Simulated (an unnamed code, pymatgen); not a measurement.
# Powder pattern of Rb2La

Space group P6/mmm (no. 191), a = 7.5440 Å, c = 3.7439 Å.

| site | atom | x | y | z |
| --- | --- | --- | --- | --- |
| 1a | La | 0 | 0 | 0 |
| 2d | Rb | 2/3 | 1/3 | 1/2 |

The structure is made up (other elements in a known structure type) and was relaxed with DFT (r2SCAN) in that symmetry; it need not be stable.

Give the powder pattern for neutrons of λ = 1.622 Å, 2θ from 5° to 70° (the 25 strongest lines; no thermal factor).

```tsv
2θ (°)	d (Å)	I	hkl
14.261	6.5333	0.8	100
24.832	3.7720	100.0	110
25.021	3.7439	2.3	001
28.750	3.2667	0.2	200
28.915	3.2484	69.9	101
35.541	2.6572	7.1	111
38.346	2.4694	0.2	210
38.475	2.4614	41.2	201
43.727	2.1778	35.1	300
46.336	2.0614	59.3	211
50.936	1.8860	27.0	220
51.039	1.8825	3.8	301
51.346	1.8720	8.9	002
53.175	1.8120	0.1	310
53.573	1.7995	0.1	102
57.565	1.6844	3.1	221
57.849	1.6768	44.1	112
59.542	1.6333	0.1	400
59.634	1.6310	39.4	311
59.911	1.6242	0.1	202
65.515	1.4988	0.1	320
65.602	1.4971	17.1	401
65.865	1.4918	0.2	212
69.340	1.4257	33.9	410
69.681	1.4196	33.7	302
```

The strongest lines are 110 at 24.83°, 101 at 28.91° and 211 at 46.34°. Calculated with pymatgen: kinematic powder neutron diffraction, constant wavelength, bound coherent scattering lengths of natural elements, Lorentz factor 1/(sin² θ cos θ), nuclear scattering alone.

Intensity goes as |F|² × multiplicity × Lorentz factor, with F = Σ b exp(−B s²) × Σ exp 2πi(hx + ky + lz) over the elements, s = sin θ/λ (b in fm):

| hkl | s (Å⁻¹) | La: b·T × phase sum | Rb: b·T × phase sum | abs F | m | L | I |
| --- | --- | --- | --- | --- | --- | --- | --- |
| 110 | 0.133 | 8.24 × (1.00) | 7.09 × (2.00) | 22.4 | 6 | 22.1 | 100.0 |
| 200 | 0.153 | 8.24 × (1.00) | 7.09 × (-1.00) | 1.1 | 6 | 16.7 | 0.2 |
| 201 | 0.203 | 8.24 × (1.00) | 7.09 × (1.00) | 15.3 | 12 | 9.8 | 41.2 |

For 110, |F| is 100 % of what all atoms in phase would give; for 200 it is 5 %.

Wall times of the underlying runs (Rb2La), all on 4 threads of Intel Xeon Platinum 8488C (Sapphire Rapids), shared host:

| program | run | level | atoms | k-mesh | cutoff | wall time |
| --- | --- | --- | --- | --- | --- | --- |
| pymatgen | neutron powder pattern | – | – | – | – | 1.5 s |
| unnamed code | cell relaxation | r2SCAN | 3 | 5×5×5 | 500 eV | 38 s |

[Logs are printed without paths, hosts, clocks, repeated set-up lines and the standing remarks that a program may print on its own settings, such as how far it seeks lower states.]

[A formula made up here can match a known compound.]
